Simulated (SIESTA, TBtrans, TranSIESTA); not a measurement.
# Green-function transport: Al(111) with the stacking steps - + -, part 3 of 3

A study of how the conductance of Al(111) with the stacking steps - + - changes with the level of theory. The current runs along the third cell vector; the first and last atoms are layers of the leads.

SIESTA 5.4.2, TranSIESTA 5.4.2 and TBtrans 5.4.2; PBE, numerical atomic orbitals (DZP), PseudoDojo norm-conserving files converted to PSML; other levels are named step by step (the session's first sound run).

So far, transmission at the Fermi level: step 4 (transmission at zero bias, case PBE, DZP) 1.18; step 6 (case basis TZP) 1.17; step 8 (case periodic cell) 1.18. Also open channels of the lead: step 4 1.30; step 6 1.30.

### 9. The junction at zero bias, case functional LDA

This step: LDA, numerical atomic orbitals (DZP), PseudoDojo norm-conserving files converted to PSML; open system by non-equilibrium Green functions (TranSIESTA 5.4.2).

Changed here: functional LDA. The functional moves the levels of the channel against the Fermi level. The electrode was run again at this level first.

DEV.fdf

```
SystemLabel DEV
NumberOfAtoms 16
NumberOfSpecies 1
%block ChemicalSpeciesLabel
  1 13 Al
%endblock ChemicalSpeciesLabel
LatticeConstant 1.0 Ang
%block LatticeVectors
  2.856711 0.000000 0.000000
  1.428356 2.473985 0.000000
  0.000000 0.000000 37.319921
%endblock LatticeVectors
AtomicCoordinatesFormat Ang
%block AtomicCoordinatesAndAtomicSpecies
  0.000000 0.000000 1.166248 1
  1.428356 0.824662 3.498743 1
  2.856711 1.649323 5.831238 1
  0.000000 0.000000 8.163733 1
  1.428356 0.824662 10.496228 1
  2.856711 1.649323 12.828723 1
  1.428356 0.824662 15.161218 1
  2.856711 1.649323 17.493713 1
  1.428356 0.824662 19.826208 1
  2.856711 1.649323 22.158703 1
  0.000000 0.000000 24.491198 1
  1.428356 0.824662 26.823694 1
  2.856711 1.649323 29.156189 1
  0.000000 0.000000 31.488684 1
  1.428356 0.824662 33.821179 1
  2.856711 1.649323 36.153674 1
%endblock AtomicCoordinatesAndAtomicSpecies
XC.Functional LDA
XC.Authors PW92
PAO.BasisSize DZP
PAO.EnergyShift 0.01 Ry
PAO.SplitNorm 0.15
Mesh.Cutoff 250 Ry
ElectronicTemperature 300 K
Spin non-polarized
MaxSCFIterations 200
SCF.MustConverge true
SCF.DM.Tolerance 0.002
SCF.H.Tolerance 0.03 eV
TS.SCF.DM.Tolerance 0.0001
TS.SCF.H.Tolerance 2.205e-04 Ry
SCF.Mixer.Method Pulay
SCF.Mixer.Weight 0.05
SCF.Mixer.History 10
WriteMullikenPop 1
%block kgrid.MonkhorstPack
  10 0 0 0.0
  0 10 0 0.0
  0 0 2 0.0
%endblock kgrid.MonkhorstPack
%block TS.Elecs
  Left
  Right
%endblock TS.Elecs
%block TS.Elec.Left
  HS ELEC.TSHS
  DM-init bulk
  chemical-potential Left
  semi-inf-direction -A3
  electrode-position 1
  bulk true
  Eta 0.0001 eV
  Out-of-core true
  tbt.Out-of-core false
%endblock TS.Elec.Left
%block TS.Elec.Right
  HS ELEC.TSHS
  DM-init bulk
  chemical-potential Right
  semi-inf-direction +A3
  electrode-position end -1
  bulk true
  Eta 0.0001 eV
  Out-of-core true
  tbt.Out-of-core false
%endblock TS.Elec.Right
%block TS.ChemPots
  Left
  Right
%endblock TS.ChemPots
%block TS.ChemPot.Left
  mu V/2
  contour.eq
    begin
      C-Left
      T-Left
    end
%endblock TS.ChemPot.Left
%block TS.Contour.C-Left
  part circle
  from -30.0 eV + V/2 to -10 kT + V/2
  points 25
  method g-legendre
%endblock TS.Contour.C-Left
%block TS.Contour.T-Left
  part tail
  from prev to inf
  points 10
  method g-fermi
%endblock TS.Contour.T-Left
%block TS.ChemPot.Right
  mu -V/2
  contour.eq
    begin
      C-Right
      T-Right
    end
%endblock TS.ChemPot.Right
%block TS.Contour.C-Right
  part circle
  from -30.0 eV - V/2 to -10 kT - V/2
  points 25
  method g-legendre
%endblock TS.Contour.C-Right
%block TS.Contour.T-Right
  part tail
  from prev to inf
  points 10
  method g-fermi
%endblock TS.Contour.T-Right
TS.Elecs.Neglect.Principal true
TS.Contours.Eq.Pole 2.5 eV
%block TS.Contours.nEq
  neq
%endblock TS.Contours.nEq
%block TS.Contour.nEq.neq
  part line
  from -|V|/2 - 5 kT to |V|/2 + 5 kT
  delta 0.02 eV
  method mid-rule
%endblock TS.Contour.nEq.neq
Diag.ParallelOverK true
SaveElectrostaticPotential true
DM.UseSaveDM true
SolutionMethod transiesta
TS.Voltage 0 eV
TS.SCF.dQ.Converge false
TS.Contours.nEq.Eta 0.005 eV
```

The run is started by

```
$ OMP_NUM_THREADS=1 mpirun -n 4 siesta DEV.fdf > lda.scf0.out
```

What it wrote:

```text
[...]
initatomlists: Number of atoms, orbitals, and projectors:     16   208   288
siesta: k-grid: Number of k-points = 116
ts: Voltage                                         =    0.0000 Volts
Attempting to read DM, EDM from TSDE file... Failed...
Attempting to read DM from file... Failed...
InitMesh: MESH = 24 x 24 x 360 = 207360
[...]
iscf     Eharris(eV)        E_KS(eV)     FreeEng(eV)     dDmax    Ef(eV) dHmax(eV)
[...]
ts-scf:   14    -1227.654045    -1227.654077    -1227.654077  0.000012 -5.024774  0.016406
[...]
ts-scf:   16    -1227.653984    -1227.653151    -1227.653151  0.000030 -5.024774  0.004271
ts-q:    29.036     8.038     0.962     8.038     0.963 -0.108E-02
ts-scf:   17    -1227.654145    -1227.653642    -1227.653642  0.000018 -5.024774  0.001688
[...]
SCF Convergence by DM+H criterion
max |DM_out - DM_in|         :     0.0000178195
max |H_out - H_in|      (eV) :     0.0016876385
     Q(TS) - Q(dev)          :    -0.0010798023
SCF cycle converged after 17 iterations
Total charge                  [Q]  :     47.99892
Excess charge                [dQ]  : -1.07980E-03
siesta:         Total =   -1027.152634
siesta:         Fermi =      -5.024774
Job completed
```

Elapsed: 3.9 min, on 4 MPI ranks of Arm Neoverse N1, shared host; peak memory 1.1 GiB.

The open region is not held to a fixed charge; it ends 0.0011 electron under neutrality, which is small.

### 10. Transmission at zero bias, case functional LDA

This step: LDA, numerical atomic orbitals (DZP), PseudoDojo norm-conserving files converted to PSML; open system by non-equilibrium Green functions (TBtrans 5.4.2).

TBT.fdf

```
TS.Voltage 0 eV
%block TBT.k
  18 0 0 0.0
  0 18 0 0.0
  0 0 1 0.0
%endblock TBT.k
%block TBT.Contour.line
  from -1.02 eV to 1.02 eV
  delta 0.04 eV
  method mid-rule
%endblock TBT.Contour.line
TBT.T.Bulk true
TBT.DOS.Gf true
TBT.T.Eig 0
TBT.Elecs.Eta 0.0001 eV
%include DEV.fdf
```

The run is started by

```
$ OMP_NUM_THREADS=1 mpirun -n 4 tbtrans TBT.fdf > lda.tbt0.out
```

What it wrote:

```text
[set-up: chosen lines alone; mixer, timer, moment and ruler lines and repeats of a warning are left out throughout]
                           *  WELCOME TO TBtrans  *
reinit: Reading from file TBT.fdf
reinit: System Label: DEV
tbt: Number of transport k-points = 164
tbt: Electronic temperature (reference)             =  300.0000 K
tbt: No applied bias
tbt:           >> Electrodes <<
tbt: >> Left
tbt:   Chemical shift                               =    0.000000 eV
tbt:   Electronic temperature                       =  300.000000 K
[...]
Overlap          :  S(37,6368)|@R=2 =   0.00
 Right principal cell is extending out with 384 elements:
    Atom 1 connects with atom 3
    Orbital 11 connects with orbital 37
    Hamiltonian value: |H(11,9826)|@R=-2 =  0.647E-07 eV
    Overlap          :  S(11,9826)|@R=-2 =   0.00
Region (10): [A]-device
  [ 4 -- 13 ]
  [ 1 -- 3 ]
  [ 4 -- 7 ]
  [ 14 -- 16 ]
  [ 10 -- 13 ]
Region (3): [TRI] device region
tbt: [memory] sum of electrode and sparse: 11.381 MB
tbt: Estimated file size of DEV.TBT.nc: 6.743 MB
[...]
Currents (ensure entire Fermi function window):
Left -> Right, V [V] / I [A]:  0.00000     V /  0.00000     A
Left -> Right, V [V] / P [W]:  0.00000     V /  0.00000     W
```

Wall time 47 s (4 MPI ranks); peak memory 0.23 GiB.

One spin. Transmission against energy, zero at the Fermi level:

```csv
energy (eV),transmission
-1.000,1.14
-0.920,1.15
-0.800,1.15
-0.720,1.18
-0.600,1.13
-0.520,1.12
-0.440,1.12
-0.320,1.18
-0.240,1.16
-0.160,1.16
-0.040,1.21
0.000,1.20
0.040,1.18
0.160,1.25
0.240,1.23
0.320,1.24
0.400,1.28
0.440,1.25
0.520,1.29
0.600,1.29
0.640,1.30
0.720,1.26
0.800,1.24
0.880,1.27
0.920,1.26
1.000,1.27
```

The conductance is 1.20 G0, 1.4 % over that of the case PBE, DZP. Per area that is a resistance of 7.6e-4 Ω µm², or 0.0797 fΩ m² once the contact resistance of the lead's 1.343 channels (thermal mean) is taken off.

### 11. Self-consistent junction, 0 V, case basis DZ

This step: PBE, numerical atomic orbitals (DZ), PseudoDojo norm-conserving files converted to PSML; open system by non-equilibrium Green functions (TranSIESTA 5.4.2).

Changed here: basis DZ. A smaller basis is cheaper as a rule and a larger one more complete; the conductance shows what that is worth. The electrode was run again at this level first.

DEV.fdf, as its differences from that of step 9:

```diff
@@ -31,5 +31,5 @@
 %endblock AtomicCoordinatesAndAtomicSpecies
-XC.Functional LDA
-XC.Authors PW92
-PAO.BasisSize DZP
+XC.Functional GGA
+XC.Authors PBE
+PAO.BasisSize DZ
 PAO.EnergyShift 0.01 Ry
```

The run is started by

```
$ OMP_NUM_THREADS=1 mpirun -n 4 siesta DEV.fdf > dz.scf0.out
```

What it wrote:

```text
[...]
initatomlists: Number of atoms, orbitals, and projectors:     16   128   288
siesta: k-grid: Number of k-points = 116
ts: Voltage                                         =    0.0000 Volts
Attempting to read DM, EDM from TSDE file... Failed...
Attempting to read DM from file... Failed...
InitMesh: MESH = 24 x 24 x 360 = 207360
[...]
iscf     Eharris(eV)        E_KS(eV)     FreeEng(eV)     dDmax    Ef(eV) dHmax(eV)
[...]
ts-scf:   15    -1210.451520    -1210.452194    -1210.452194  0.000113 -4.373395  0.008250
[...]
ts-scf:   17    -1210.455507    -1210.454480    -1210.454480  0.000040 -4.373395  0.003084
ts-q:    30.179     9.179    -0.173     9.179    -0.184  0.136E-02
ts-scf:   18    -1210.454909    -1210.454693    -1210.454693  0.000032 -4.373395  0.000704
[...]
SCF Convergence by DM+H criterion
max |DM_out - DM_in|         :     0.0000319167
max |H_out - H_in|      (eV) :     0.0007038415
     Q(TS) - Q(dev)          :     0.0013622904
SCF cycle converged after 18 iterations
Total charge                  [Q]  :     48.00136
Excess charge                [dQ]  :  1.36229E-03
siesta:         Total =   -1001.907248
siesta:         Fermi =      -4.373395
Job completed
```

It took 64 s on 4 MPI ranks; peak memory 0.79 GiB.

The open region is not held to a fixed charge; it ends 0.0014 electron over neutrality, which is small.

### 12. Transmission at zero bias, case basis DZ

This step: PBE, numerical atomic orbitals (DZ), PseudoDojo norm-conserving files converted to PSML; open system by non-equilibrium Green functions (TBtrans 5.4.2).

TBT.fdf is that of step 10.

The run is started by

```
$ OMP_NUM_THREADS=1 mpirun -n 4 tbtrans TBT.fdf > dz.tbt0.out
```

What it wrote:

```text
[set-up: chosen lines alone; mixer, timer, moment and ruler lines and repeats of a warning are left out throughout]
                           *  WELCOME TO TBtrans  *
reinit: Reading from file TBT.fdf
reinit: System Label: DEV
tbt: Number of transport k-points = 164
tbt: Electronic temperature (reference)             =  300.0000 K
tbt: No applied bias
tbt:           >> Electrodes <<
tbt: >> Left
tbt:   Chemical shift                               =    0.000000 eV
tbt:   Electronic temperature                       =  300.000000 K
[...]
Overlap          :  S(20,3916)|@R=2 =   0.00
 Right principal cell is extending out with 54 elements:
    Atom 1 connects with atom 3
    Orbital 4 connects with orbital 20
    Hamiltonian value: |H(4,6044)|@R=-2 =  0.399E-07 eV
    Overlap          :  S(4,6044)|@R=-2 =   0.00
Region (10): [A]-device
  [ 4 -- 13 ]
  [ 1 -- 3 ]
  [ 4 -- 7 ]
  [ 14 -- 16 ]
  [ 10 -- 13 ]
Region (4): [TRI] device region
tbt: [memory] sum of electrode and sparse: 3.419 MB
tbt: Estimated file size of DEV.TBT.nc: 4.190 MB
[...]
Currents (ensure entire Fermi function window):
Left -> Right, V [V] / I [A]:  0.00000     V /  0.00000     A
Left -> Right, V [V] / P [W]:  0.00000     V /  0.00000     W
```

The job ended after 15 s (4 MPI ranks; peak memory 0.23 GiB).

One spin. Table of transmission by energy, zero at the Fermi level:

```csv
energy (eV),transmission
-1.000,1.11
-0.960,1.11
-0.880,1.13
-0.840,1.14
-0.800,1.14
-0.720,1.09
-0.680,1.11
-0.640,1.10
-0.560,1.07
-0.520,1.07
-0.440,1.09
-0.400,1.10
-0.360,1.13
-0.280,1.14
-0.240,1.13
-0.200,1.12
-0.120,1.13
-0.080,1.12
-0.040,1.12
0.000,1.13
0.040,1.13
0.080,1.11
0.120,1.18
0.200,1.21
0.240,1.21
0.280,1.23
0.360,1.20
0.400,1.18
0.440,1.20
0.520,1.24
0.560,1.24
0.640,1.22
0.680,1.22
0.720,1.22
0.800,1.24
0.840,1.22
0.880,1.20
0.960,1.17
1.000,1.21
```

The conductance is 1.13 G0, 5.0 % under that of the case PBE, DZP. Per area that is a resistance of 8.1e-4 Ω µm², or 0.136 fΩ m² once the contact resistance of the lead's 1.353 channels (thermal mean) is taken off.

### 13. Levels compared

This step: transmission of one junction over levels of basis, functional and code, with cost (SIESTA post-processed).

The levels are set side by side. They share one geometry, unless a row names other leads, so they differ by the settings that each row names.

Times from shared hosts. Ladder, by row:

| level | program | T at E_F, sum over listed spins | conductance (G0) | r.m.s. of T(E) from the first row | core-minutes, all zero-bias steps |
| --- | --- | --- | --- | --- | --- |
| PBE, DZP | TBtrans | 1.177 | 1.185 | 0 | 19.86 |
| basis TZP | TBtrans | 1.174 | 1.189 | 0.01699 | 68.68 |
| periodic cell | TBtrans | 1.176 | 1.185 | 0.003127 | 10.53 |
| functional LDA | TBtrans | 1.203 | 1.202 | 0.02463 | 19.75 |
| basis DZ | TBtrans | 1.127 | 1.125 | 0.04248 | 5.69 |

1e-10 stands for smaller values and for energies where a level's lead has no channel. The transmission by energy, zero at the Fermi level:

| energy (eV) | PBE, DZP | basis TZP | periodic cell | functional LDA | basis DZ |
| --- | --- | --- | --- | --- | --- |
| -1.000 | 1.15 | 1.15 | 1.15 | 1.14 | 1.11 |
| -0.920 | 1.15 | 1.15 | 1.15 | 1.15 | 1.11 |
| -0.800 | 1.17 | 1.17 | 1.17 | 1.15 | 1.14 |
| -0.760 | 1.20 | 1.20 | 1.19 | 1.20 | 1.12 |
| -0.680 | 1.17 | 1.17 | 1.17 | 1.18 | 1.11 |
| -0.600 | 1.12 | 1.12 | 1.12 | 1.13 | 1.09 |
| -0.520 | 1.10 | 1.11 | 1.10 | 1.12 | 1.07 |
| -0.400 | 1.12 | 1.11 | 1.12 | 1.12 | 1.10 |
| -0.280 | 1.15 | 1.17 | 1.15 | 1.18 | 1.14 |
| -0.200 | 1.12 | 1.12 | 1.12 | 1.17 | 1.12 |
| -0.120 | 1.18 | 1.19 | 1.18 | 1.17 | 1.13 |
| -0.040 | 1.20 | 1.20 | 1.20 | 1.21 | 1.12 |
| 0.000 | 1.18 | 1.17 | 1.18 | 1.20 | 1.13 |
| 0.120 | 1.22 | 1.22 | 1.22 | 1.23 | 1.18 |
| 0.200 | 1.21 | 1.23 | 1.22 | 1.23 | 1.21 |
| 0.280 | 1.23 | 1.23 | 1.23 | 1.24 | 1.23 |
| 0.400 | 1.22 | 1.27 | 1.23 | 1.28 | 1.18 |
| 0.520 | 1.25 | 1.28 | 1.25 | 1.29 | 1.24 |
| 0.600 | 1.28 | 1.29 | 1.28 | 1.29 | 1.20 |
| 0.680 | 1.28 | 1.28 | 1.28 | 1.29 | 1.22 |
| 0.800 | 1.22 | 1.22 | 1.23 | 1.24 | 1.24 |
| 0.920 | 1.25 | 1.26 | 1.25 | 1.26 | 1.19 |
| 1.000 | 1.26 | 1.27 | 1.26 | 1.27 | 1.21 |

### 14. The electrode run with other settings

This step: PBE, numerical atomic orbitals (dzvp), PseudoDojo norm-conserving files converted to PSML; periodic bulk run (SIESTA 5.4.2).

System of this step: principal layer of the lead. The cell holds 3 atoms: 3 Al. Cell: a = 2.857 Å, b = 2.857 Å, c = 6.997 Å, α = 90.0°, β = 90.0°, γ = 60.0°. The structure's axis is c.

ELEC.fdf

```
SystemLabel ELEC
NumberOfAtoms 3
NumberOfSpecies 1
%block ChemicalSpeciesLabel
  1 13 Al
%endblock ChemicalSpeciesLabel
LatticeConstant 1.0 Ang
%block LatticeVectors
  2.856711 0.000000 0.000000
  1.428356 2.473985 0.000000
  0.000000 0.000000 6.997485
%endblock LatticeVectors
AtomicCoordinatesFormat Ang
%block AtomicCoordinatesAndAtomicSpecies
  0.000000 0.000000 1.166248 1
  1.428356 0.824662 3.498743 1
  2.856711 1.649323 5.831238 1
%endblock AtomicCoordinatesAndAtomicSpecies
XC.Functional GGA
XC.Authors PBE
PAO.BasisSize dzvp
PAO.EnergyShift 0.01 Ry
PAO.SplitNorm 0.15
Mesh.Cutoff 250 Ry
ElectronicTemperature 300 K
Spin non-polarized
MaxSCFIterations 75
SCF.MustConverge true
SCF.DM.Tolerance 0.0001
SCF.H.Tolerance 0.001 eV
SCF.Mixer.Method Pulay
SCF.Mixer.Weight 0.05
SCF.Mixer.History 10
WriteMullikenPop 1
%block kgrid.MonkhorstPack
  10 0 0 0.0
  0 10 0 0.0
  0 0 14 0.0
%endblock kgrid.MonkhorstPack
Diag.ParallelOverK true
TS.HS.Save true
TS.DE.Save true
```

The run is started by

```
$ OMP_NUM_THREADS=1 mpirun -n 4 siesta ELEC.fdf > dzp.v0.lead.out
```

What it wrote:

```text
[citations, the echo of the input, basis dumps, timers and the abort block are left out]
Parallelisations: MPI
NetCDF support
NetCDF-4 support
Lua support
DFT-D3 support

Runtime information:

                           ***********************
                           *  WELCOME TO SIESTA  *
                           ***********************

 NOTE: Siesta V5 introduces some new defaults for basis-set generation
 NOTE: which might lead to slightly different numerical results.
 NOTE: Please see the manual for full details and compatibility measures.

reinit: Reading from file ELEC.fdf

reinit: -----------------------------------------------------------------------
reinit: System Name:
reinit: -----------------------------------------------------------------------
reinit: System Label: ELEC
reinit: -----------------------------------------------------------------------

initatom: Reading input for the pseudopotentials and atomic orbitals ----------
Species number:   1 Atomic number:   13 Label: Al

size_name: Incorrect basis-size option specified, active options are:
  SZ or MINIMAL
  SZP, SZSP, SZ1P, SZP1
  DZ
  DZP, DZSP, DZP1, DZ1P or STANDARD
  DZDP, DZP2, DZ2P
  TZ
  TZP, TZSP, TZP1, TZ1P
  TZDP, TZP2, TZ2P
  TZTP, TZP3, TZ3P

stopping program
stopping program
Stopping Program from Node:    0
Stopping Program from Node:    0
```

The job ended after 0.54 s (4 MPI ranks; peak memory 0.23 GiB).

The program refused the input before any cycle.

The fault put into the input: an unknown basis size (basis = "dzvp").

The program knows SZ, DZ, TZ and their polarised forms alone.

### 15. What came out

```json
{
  "conductance, PBE, DZP": "1.18 G₀",
  "conductance, basis TZP": "1.19 G₀",
  "conductance, periodic cell": "1.18 G₀",
  "conductance, functional LDA": "1.20 G₀",
  "conductance, basis DZ": "1.13 G₀"
}
```

The conductance is 1.18 G0 by PBE, DZP and spans 1.13 (basis DZ) to 1.20 G0 (functional LDA) over the 5 levels of the ladder counted here; side tests aren't counted. So the choice moves it by 6.8 %; the share of each level's own lead channels that is reflected runs from 11 to 17 %. In the case PBE, DZP the junction passes 89 % of what the lead's channels allow, close to ballistic. Among rungs that give a conductance the cost spans 5.7 to 69 core-minutes on shared hosts, where costs within about 30 % count as alike and the number of cycles enters too; among the ladder's rungs the cheapest within 10 % of the conductance by PBE, DZP is basis DZ, a match at the Fermi level that need not hold over the whole curve. The geometry stands as built, unrelaxed. The transverse mesh and the energy step were not refined, so the conductance is not shown to be converged. TranSIESTA warns that the electrodes have fewer than the 20 k-points along the current that it recommends. Of the session's 17 records, 4 are not shown: repeated electrode runs and relaxations, cycles of the same form as earlier ones, some side tests of settings, or summaries that rest on unsound runs.

[Logs are printed without paths, hosts, clocks, repeated set-up lines and the standing remarks that a program may print on its own settings, such as how far it seeks lower states.]

[Hosts, paths, dates, database ids (printed as entryN), source tags and the programs' standing remarks are cut or masked in the printed files.]

[The hand estimate by Mott's formula is printed only where it lies within 25 % of the full integral.]
